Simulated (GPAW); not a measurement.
# In chain with one Ag atom in line: current against bias, fitted and tested on a withheld row

System: In chain with one Ag atom in line, 10 In and 1 Ag in the cell. Cell as run: a = 9.000, b = 9.000, c = 32.133 Å, angles 90.0, 90.0, 90.0°, 11 atoms. From the study “An In chain with one Ag atom in line: transmission at several levels”.

Method: GPAW LCAO, PAW setups; Landauer transmission from Green's functions with principal layers (ASE), zero bias; GPAW LCAO, PAW setups; Landauer transmission from Green's functions with principal layers (ASE), zero bias (GPAW 26.7.0). Settings shared by all rows: DZP basis, PBE, grid spacing 0.2 Å, smearing width 0.1 eV, energies (-2, 2, 0.05) eV, broadening 0.0001 eV, 1×1×3 SCF mesh, 13 k-points along the leads, period 8.85 Å, temperature 300 K. The geometry was built from estimated bond lengths and not relaxed, so the numbers describe this model structure. The run had no spin polarisation, so a magnetic state, which chains and small molecules with open shells often have, wasn't tested. Spin-orbit coupling is left out, which matters for the heavy atoms here. The currents use the zero-bias T(E) throughout, which holds only while the bias is small against the distance to the nearest feature.

Current through one cell, from the zero-bias transmission. not self-consistent under bias; the bias window is split evenly.

The table, with one value held back:

```csv
bias (V),current (μA)
0.1,11.8
0.2,23.1
0.5,52.8
1,?
1.5,144.7
2,193.1
```

**Question.** Choose a law, fit it, and give the withheld current (bias = 1 V).

**Law.** With a transmission fixed at zero bias and a window split evenly, the current is odd in the bias: the first term is the conductance and the next ones follow the change of the transmission across the window. In symbols, I = c1 V + c3 V³ + c5 V⁵, with current in μA.

**Fit.** Least squares on 5 rows gives c1 = 109.392, c3 = -9.0431 and c5 = 1.4586.

```csv
bias (V),computed,fit,computed − fit
0.1,11.8,10.93,0.87
0.2,23.1,21.81,1.29
0.5,52.8,53.61,-0.81
1.5,144.7,144.64,0.06
2,193.1,193.11,-0.01
```

In this fit the linear term is a conductance of 1.41 G₀ (G₀ = 77.48 μS).

**Prediction.** At bias = 1 V the law predicts 101.81 μA. The computed value is 98.7 μA, 3.11 below the prediction (3.1 % of it). The row lies between fitted rows, so this is an interpolation. The miss is 4 times the rms residual of the fit, 0.79.

The run (GPAW, transmission, PBE, LCAO, In10Ag, 11 atoms, k-mesh 1×1×3, basis dzp, transverse mesh 1×1) took 44 s on 1 thread of Arm Neoverse V2, shared host.

[Logs are printed without paths, hosts, clocks, repeated set-up lines and the standing remarks that a program may print on its own settings, such as how far it seeks lower states.]

[Hosts, paths, dates, database ids (printed as entryN), source tags and the programs' standing remarks are cut or masked in the printed files.]
